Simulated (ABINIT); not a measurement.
# H2Pb (P-3m1): from the cell to the phonon bands, part 3 of 5

How does H2Pb (P-3m1) vibrate, and is this structure a minimum?

ABINIT 10.8.3; DFT LDA, scalar-relativistic, plane waves, HGH norm-conserving pseudopotentials.

So far. Step 6 (Ground state): The cell stands at -0.48 GPa: the relaxation ran with a smoothed and higher cutoff, and the difference is a stress of the finite basis. Step 7 (Zone-centre response): The acoustic modes at Γ come out as far as 0.3 cm⁻¹ from zero, where they should vanish, a small numerical error. The lowest optical mode is imaginary, 228i cm⁻¹, an instability at this level and on this k mesh. The relaxed cell has a = 3.622, c = 3.344 Å (conventional setting).

The structure was built from a prototype and need not be the compound's stable phase.

**8. Zone-centre analysis**

anaddb reads the merged derivatives and imposes the acoustic sum rule.

anaddb.abi

```
ddb_filepath "gamma_DDB"
output_file "anaddb.abo"
outdata_prefix "anaddb"
asr 1
chneut 1
enunit 2
eivec 1
nph1l 1
qph1l 0.0 0.0 0.0 1.0
```

mrgddb.in

```
gamma_DDB
merged
2
dfpt_gammao_DDB
gso_DDB
```

Run with:

```
$ mrgddb < mrgddb.in > mrgddb.log
$ OMP_NUM_THREADS=1 anaddb anaddb.abi > anaddb.log
```

anaddb.abo, the main output file:

```text
-outvars_anaddb: echo values of input variables ----------------------

 Miscellaneous information :
      enunit         2
       eivec         1
         asr         1
 First list of wavevector (reduced coord.) :
       nph1l         1
       qph1l
                     0.00000000E+00  0.00000000E+00  0.00000000E+00    1.000E+00

================================================================================

 read the DDB information and perform some checks

  ==== Info on the Cryst% object ====
 Real(R)+Recip(G) space primitive vectors, cartesian coordinates (Bohr,Bohr^-1):
 R(1)=  6.8452844  0.0000000  0.0000000  G(1)=  0.1460860  0.0843428  0.0000000
 R(2)= -3.4226422  5.9281902  0.0000000  G(2)=  0.0000000  0.1686855  0.0000000
 R(3)=  0.0000000  0.0000000  6.3189968  G(3)=  0.0000000  0.0000000  0.1582530
 Unit cell volume ucvol=  2.5642582E+02 bohr^3
 Angles (23,13,12)=  9.00000000E+01  9.00000000E+01  1.20000000E+02 degrees
 Time-reversal symmetry is present
 Reduced atomic positions [iatom, xred, symbol]:
    1)    0.0000000  0.0000000  0.0000000  Pb
    2)    0.3333333  0.6666667  0.2401526   H
    3)    0.6666667  0.3333333  0.7598474   H

 DDB file with 3 blocks has been read.

================================================================================

 Treat the first list of vectors

  Phonon wavevector (reduced coordinates) :  0.00000  0.00000  0.00000
 Phonon energies in Hartree :
  -1.039937E-03 -1.039937E-03  0.000000E+00  0.000000E+00  0.000000E+00
   2.010772E-03  3.634923E-03  3.713588E-03  3.713588E-03
 Phonon energies in meV     :
- -2.829812E+01 -2.829812E+01  0.000000E+00  0.000000E+00  0.000000E+00
-  5.471591E+01  9.891129E+01  1.010519E+02  1.010519E+02
 Phonon frequencies in cm-1    :
- -2.282397E+02 -2.282397E+02  0.000000E+00  0.000000E+00  0.000000E+00
-  4.413135E+02  7.977734E+02  8.150384E+02  8.150384E+02
 Phonon frequencies in Thz     :
- -6.842454E+00 -6.842454E+00  0.000000E+00  0.000000E+00  0.000000E+00
-  1.323025E+01  2.391664E+01  2.443424E+01  2.443424E+01
 Phonon energies in Kelvin  :
- -3.283860E+02 -3.283860E+02  0.000000E+00  0.000000E+00  0.000000E+00
-  6.349517E+02  1.147818E+03  1.172658E+03  1.172658E+03

 Eigendisplacements
 (will be given, for each mode : in cartesian coordinates
   for each atom the real part of the displacement vector,
   then the imaginary part of the displacement vector - absolute values smaller than 1.0d-7 are set to zero)
  Mode number    1   Energy   -1.039937E-03
 Attention : low frequency mode.
   (Could be unstable or acoustic mode)
-  1  6.60834656E-05  1.45412240E-04  0.00000000E+00
-     0.00000000E+00  0.00000000E+00  0.00000000E+00
-  2 -6.79215837E-03 -1.49456896E-02  0.00000000E+00
-     0.00000000E+00  0.00000000E+00  0.00000000E+00
-  3 -6.79215837E-03 -1.49456896E-02  0.00000000E+00
-     0.00000000E+00  0.00000000E+00  0.00000000E+00
  Mode number    2   Energy   -1.039937E-03
 Attention : low frequency mode.
   (Could be unstable or acoustic mode)
-  1  1.45412240E-04 -6.60834656E-05  0.00000000E+00
-     0.00000000E+00  0.00000000E+00  0.00000000E+00
-  2 -1.49456896E-02  6.79215837E-03  0.00000000E+00
-     0.00000000E+00  0.00000000E+00  0.00000000E+00
-  3 -1.49456896E-02  6.79215837E-03  0.00000000E+00
-     0.00000000E+00  0.00000000E+00  0.00000000E+00
  Mode number    3   Energy    0.000000E+00
 Attention : low frequency mode.
   (Could be unstable or acoustic mode)
-  1  0.00000000E+00  0.00000000E+00 -1.61928251E-03
-     0.00000000E+00  0.00000000E+00  0.00000000E+00
-  2  0.00000000E+00  0.00000000E+00 -1.61928257E-03
-     0.00000000E+00  0.00000000E+00  0.00000000E+00
-  3  0.00000000E+00  0.00000000E+00 -1.61928257E-03
-     0.00000000E+00  0.00000000E+00  0.00000000E+00
  Mode number    4   Energy    0.000000E+00
 Attention : low frequency mode.
   (Could be unstable or acoustic mode)
-  1  0.00000000E+00 -1.61928215E-03  0.00000000E+00
-     0.00000000E+00  0.00000000E+00  0.00000000E+00
-  2  0.00000000E+00 -1.61931974E-03  0.00000000E+00
-     0.00000000E+00  0.00000000E+00  0.00000000E+00
-  3  0.00000000E+00 -1.61931974E-03  0.00000000E+00
-     0.00000000E+00  0.00000000E+00  0.00000000E+00
  Mode number    5   Energy    0.000000E+00
 Attention : low frequency mode.
   (Could be unstable or acoustic mode)
-  1  1.61928215E-03  0.00000000E+00  0.00000000E+00
-     0.00000000E+00  0.00000000E+00  0.00000000E+00
-  2  1.61931974E-03  0.00000000E+00  0.00000000E+00
-     0.00000000E+00  0.00000000E+00  0.00000000E+00
-  3  1.61931974E-03  0.00000000E+00  0.00000000E+00
-     0.00000000E+00  0.00000000E+00  0.00000000E+00
  Mode number    6   Energy    2.010772E-03
;  1  0.00000000E+00  0.00000000E+00  1.59720295E-04
;     0.00000000E+00  0.00000000E+00  0.00000000E+00
;  2  0.00000000E+00  0.00000000E+00 -1.64166736E-02
;     0.00000000E+00  0.00000000E+00  0.00000000E+00
;  3  0.00000000E+00  0.00000000E+00 -1.64166736E-02
;     0.00000000E+00  0.00000000E+00  0.00000000E+00
  Mode number    7   Energy    3.634923E-03
;  1  0.00000000E+00  0.00000000E+00  0.00000000E+00
;     0.00000000E+00  0.00000000E+00  0.00000000E+00
;  2  0.00000000E+00  0.00000000E+00  1.64963405E-02
;     0.00000000E+00  0.00000000E+00  0.00000000E+00
;  3  0.00000000E+00  0.00000000E+00 -1.64963405E-02
;     0.00000000E+00  0.00000000E+00  0.00000000E+00
  Mode number    8   Energy    3.713588E-03
-  1  0.00000000E+00  0.00000000E+00  0.00000000E+00
-     0.00000000E+00  0.00000000E+00  0.00000000E+00
-  2  1.49474299E-02 -6.97879565E-03  0.00000000E+00
-     0.00000000E+00  0.00000000E+00  0.00000000E+00
-  3 -1.49474299E-02  6.97879565E-03  0.00000000E+00
-     0.00000000E+00  0.00000000E+00  0.00000000E+00
  Mode number    9   Energy    3.713588E-03
-  1  0.00000000E+00  0.00000000E+00  0.00000000E+00
-     0.00000000E+00  0.00000000E+00  0.00000000E+00
-  2  6.97879565E-03  1.49474299E-02  0.00000000E+00
-     0.00000000E+00  0.00000000E+00  0.00000000E+00
-  3 -6.97879565E-03 -1.49474299E-02  0.00000000E+00
-     0.00000000E+00  0.00000000E+00  0.00000000E+00

 Analysis of degeneracies and characters (maximum tolerance=1.00E-06 a.u.)
 For each vibration mode, or group of modes if degenerate,
 the characters are given for each symmetry operation (see the list in the log file).
 Symmetry characters of vibration mode #   1
        degenerate with vibration mode #   2
  2.0 -2.0  0.0 -0.0 -1.0  1.0  0.0  0.0 -1.0  1.0 -0.0  0.0
 Symmetry characters of vibration mode #   3
       degenerate with vibration modes #   4 to    5
  3.0 -3.0  1.0 -1.0  0.0  0.0  1.0 -1.0  0.0  0.0  1.0 -1.0
 Symmetry characters of vibration mode #   6
  1.0 -1.0  1.0 -1.0  1.0 -1.0  1.0 -1.0  1.0 -1.0  1.0 -1.0
 Symmetry characters of vibration mode #   7
  1.0  1.0  1.0  1.0  1.0  1.0  1.0  1.0  1.0  1.0  1.0  1.0
 Symmetry characters of vibration mode #   8
        degenerate with vibration mode #   9
  2.0  2.0 -0.0 -0.0 -1.0 -1.0  0.0  0.0 -1.0 -1.0  0.0  0.0
-
```

It took 0.52 s on 1 thread of Arm Neoverse V1, shared host.

Numbers from this step:

* lowest optical zone-centre mode: -228.2 cm⁻¹

No LO-TO term; unit eigenvectors of the mass-weighted matrix, from anaddb's displacements. The modes at Γ (shares of kinetic energy by element, %) (negative means imaginary):

| mode | frequency (cm⁻¹) | Pb % | H % |
| --- | --- | --- | --- |
| 1 | -228.2 | 1 | 99 |
| 2 | -228.2 | 1 | 99 |
| 3 | 0.0 | 99 | 1 |
| 4 | 0.0 | 99 | 1 |
| 5 | 0.0 | 99 | 1 |
| 6 | 441.3 | 1 | 99 |
| 7 | 797.8 | 0 | 100 |
| 8 | 815.0 | 0 | 100 |
| 9 | 815.0 | 0 | 100 |

Displacements in mode 1 (-228.2 cm⁻¹), the largest set to 1:
```
Pb1  0.00  0.01  0.00
H2  -0.45 -1.00  0.00
H3  -0.45 -1.00  0.00
```

Displacements in mode 7 (797.8 cm⁻¹), the largest set to 1:
```
Pb1  0.00  0.00  0.00
H2   0.00  0.00  1.00
H3   0.00  0.00 -1.00
```

The rule moves no optical mode by more than 0.1 cm⁻¹.

**9. Sum rules set otherwise (asr 0)**

Without the rule the raw error of the acoustic modes shows.

Changes to anaddb.abi since step 8:

```diff
@@ -3,4 +3,4 @@
 outdata_prefix "anaddb"
-asr 1
-chneut 1
+asr 0
+chneut 0
 enunit 2
```

mrgddb.in is that of step 8.

anaddb.abo, the main output file:

```text
-outvars_anaddb: echo values of input variables ----------------------

 Miscellaneous information :
      enunit         2
       eivec         1
      chneut         0
 First list of wavevector (reduced coord.) :
       nph1l         1
       qph1l
                     0.00000000E+00  0.00000000E+00  0.00000000E+00    1.000E+00

================================================================================

 read the DDB information and perform some checks

  ==== Info on the Cryst% object ====
 Real(R)+Recip(G) space primitive vectors, cartesian coordinates (Bohr,Bohr^-1):
 R(1)=  6.8452844  0.0000000  0.0000000  G(1)=  0.1460860  0.0843428  0.0000000
 R(2)= -3.4226422  5.9281902  0.0000000  G(2)=  0.0000000  0.1686855  0.0000000
 R(3)=  0.0000000  0.0000000  6.3189968  G(3)=  0.0000000  0.0000000  0.1582530
 Unit cell volume ucvol=  2.5642582E+02 bohr^3
 Angles (23,13,12)=  9.00000000E+01  9.00000000E+01  1.20000000E+02 degrees
 Time-reversal symmetry is present
 Reduced atomic positions [iatom, xred, symbol]:
    1)    0.0000000  0.0000000  0.0000000  Pb
    2)    0.3333333  0.6666667  0.2401526   H
    3)    0.6666667  0.3333333  0.7598474   H

 DDB file with 3 blocks has been read.

================================================================================

 Treat the first list of vectors

  Phonon wavevector (reduced coordinates) :  0.00000  0.00000  0.00000
 Phonon energies in Hartree :
  -1.040059E-03 -1.040059E-03 -1.325786E-06 -1.325783E-06  1.495438E-06
   2.010807E-03  3.634942E-03  3.713553E-03  3.713553E-03
 Phonon energies in meV     :
- -2.830146E+01 -2.830146E+01 -3.607648E-02 -3.607639E-02  4.069294E-02
-  5.471684E+01  9.891181E+01  1.010509E+02  1.010509E+02
 Phonon frequencies in cm-1    :
- -2.282666E+02 -2.282666E+02 -2.909764E-01 -2.909757E-01  3.282107E-01
-  4.413211E+02  7.977776E+02  8.150308E+02  8.150308E+02
 Phonon frequencies in Thz     :
- -6.843262E+00 -6.843262E+00 -8.723253E-03 -8.723233E-03  9.839510E-03
-  1.323047E+01  2.391677E+01  2.443401E+01  2.443401E+01
 Phonon energies in Kelvin  :
- -3.284248E+02 -3.284248E+02 -4.186501E-01 -4.186491E-01  4.722220E-01
-  6.349626E+02  1.147824E+03  1.172647E+03  1.172647E+03

 Eigendisplacements
 (will be given, for each mode : in cartesian coordinates
   for each atom the real part of the displacement vector,
   then the imaginary part of the displacement vector - absolute values smaller than 1.0d-7 are set to zero)
  Mode number    1   Energy   -1.040059E-03
 Attention : low frequency mode.
   (Could be unstable or acoustic mode)
-  1  6.60684045E-05  1.45377559E-04  0.00000000E+00
-     0.00000000E+00  0.00000000E+00  0.00000000E+00
-  2 -6.79223362E-03 -1.49456969E-02  0.00000000E+00
-     0.00000000E+00  0.00000000E+00  0.00000000E+00
-  3 -6.79223362E-03 -1.49456969E-02  0.00000000E+00
-     0.00000000E+00  0.00000000E+00  0.00000000E+00
  Mode number    2   Energy   -1.040059E-03
 Attention : low frequency mode.
   (Could be unstable or acoustic mode)
-  1  1.45377559E-04 -6.60684045E-05  0.00000000E+00
-     0.00000000E+00  0.00000000E+00  0.00000000E+00
-  2 -1.49456969E-02  6.79223362E-03  0.00000000E+00
-     0.00000000E+00  0.00000000E+00  0.00000000E+00
-  3 -1.49456969E-02  6.79223362E-03  0.00000000E+00
-     0.00000000E+00  0.00000000E+00  0.00000000E+00
  Mode number    3   Energy   -1.325786E-06
 Attention : low frequency mode.
   (Could be unstable or acoustic mode)
-  1  0.00000000E+00  1.61928588E-03  0.00000000E+00
-     0.00000000E+00  0.00000000E+00  0.00000000E+00
-  2  0.00000000E+00  1.61893647E-03  0.00000000E+00
-     0.00000000E+00  0.00000000E+00  0.00000000E+00
-  3  0.00000000E+00  1.61893647E-03  0.00000000E+00
-     0.00000000E+00  0.00000000E+00  0.00000000E+00
  Mode number    4   Energy   -1.325783E-06
 Attention : low frequency mode.
   (Could be unstable or acoustic mode)
-  1  1.61928588E-03  0.00000000E+00  0.00000000E+00
-     0.00000000E+00  0.00000000E+00  0.00000000E+00
-  2  1.61893647E-03  0.00000000E+00  0.00000000E+00
-     0.00000000E+00  0.00000000E+00  0.00000000E+00
-  3  1.61893647E-03  0.00000000E+00  0.00000000E+00
-     0.00000000E+00  0.00000000E+00  0.00000000E+00
  Mode number    5   Energy    1.495438E-06
 Attention : low frequency mode.
   (Could be unstable or acoustic mode)
;  1  0.00000000E+00  0.00000000E+00  1.61928305E-03
;     0.00000000E+00  0.00000000E+00  0.00000000E+00
;  2  0.00000000E+00  0.00000000E+00  1.61922768E-03
;     0.00000000E+00  0.00000000E+00  0.00000000E+00
;  3  0.00000000E+00  0.00000000E+00  1.61922768E-03
;     0.00000000E+00  0.00000000E+00  0.00000000E+00
  Mode number    6   Energy    2.010807E-03
;  1  0.00000000E+00  0.00000000E+00  1.59714881E-04
;     0.00000000E+00  0.00000000E+00  0.00000000E+00
;  2  0.00000000E+00  0.00000000E+00 -1.64166790E-02
;     0.00000000E+00  0.00000000E+00  0.00000000E+00
;  3  0.00000000E+00  0.00000000E+00 -1.64166790E-02
;     0.00000000E+00  0.00000000E+00  0.00000000E+00
  Mode number    7   Energy    3.634942E-03
;  1  0.00000000E+00  0.00000000E+00  0.00000000E+00
;     0.00000000E+00  0.00000000E+00  0.00000000E+00
;  2  0.00000000E+00  0.00000000E+00  1.64963405E-02
;     0.00000000E+00  0.00000000E+00  0.00000000E+00
;  3  0.00000000E+00  0.00000000E+00 -1.64963405E-02
;     0.00000000E+00  0.00000000E+00  0.00000000E+00
  Mode number    8   Energy    3.713553E-03
-  1  0.00000000E+00  0.00000000E+00  0.00000000E+00
-     0.00000000E+00  0.00000000E+00  0.00000000E+00
-  2  1.49474299E-02 -6.97879561E-03  0.00000000E+00
-     0.00000000E+00  0.00000000E+00  0.00000000E+00
-  3 -1.49474299E-02  6.97879561E-03  0.00000000E+00
-     0.00000000E+00  0.00000000E+00  0.00000000E+00
  Mode number    9   Energy    3.713553E-03
-  1  0.00000000E+00  0.00000000E+00  0.00000000E+00
-     0.00000000E+00  0.00000000E+00  0.00000000E+00
-  2  6.97879561E-03  1.49474299E-02  0.00000000E+00
-     0.00000000E+00  0.00000000E+00  0.00000000E+00
-  3 -6.97879561E-03 -1.49474299E-02  0.00000000E+00
-     0.00000000E+00  0.00000000E+00  0.00000000E+00

 Analysis of degeneracies and characters (maximum tolerance=1.00E-06 a.u.)
 For each vibration mode, or group of modes if degenerate,
 the characters are given for each symmetry operation (see the list in the log file).
 Symmetry characters of vibration mode #   1
        degenerate with vibration mode #   2
  2.0 -2.0  0.0 -0.0 -1.0  1.0 -0.0  0.0 -1.0  1.0  0.0 -0.0
 Symmetry characters of vibration mode #   3
        degenerate with vibration mode #   4
  2.0 -2.0  0.0 -0.0 -1.0  1.0 -0.0  0.0 -1.0  1.0 -0.0  0.0
 Symmetry characters of vibration mode #   5
  1.0 -1.0  1.0 -1.0  1.0 -1.0  1.0 -1.0  1.0 -1.0  1.0 -1.0
 Symmetry characters of vibration mode #   6
  1.0 -1.0  1.0 -1.0  1.0 -1.0  1.0 -1.0  1.0 -1.0  1.0 -1.0
 Symmetry characters of vibration mode #   7
  1.0  1.0  1.0  1.0  1.0  1.0  1.0  1.0  1.0  1.0  1.0  1.0
 Symmetry characters of vibration mode #   8
        degenerate with vibration mode #   9
  2.0  2.0  0.0  0.0 -1.0 -1.0  0.0  0.0 -1.0 -1.0 -0.0 -0.0
-
```

Wall time 0.51 s (1 thread).

This step gave:

* lowest optical zone-centre mode: -228.3 cm⁻¹

Zone-centre frequencies as printed; negative means imaginary. Modes:

| mode | frequency (cm⁻¹) |
| --- | --- |
| 1 | -228.3 |
| 2 | -228.3 |
| 3 | -0.29 |
| 4 | -0.29 |
| 5 | 0.33 |
| 6 | 441.3 |
| 7 | 797.8 |
| 8 | 815 |
| 9 | 815 |

(Continued in part 4 of 5.)

[Host names and launcher messages were left out of these logs when they were recorded.]

[Logs are printed without paths, hosts, clocks, repeated set-up lines and the standing remarks that a program may print on its own settings, such as how far it seeks lower states.]

[Hosts, paths, dates, database ids (printed as entryN), source tags and the programs' standing remarks are cut or masked in the printed files.]
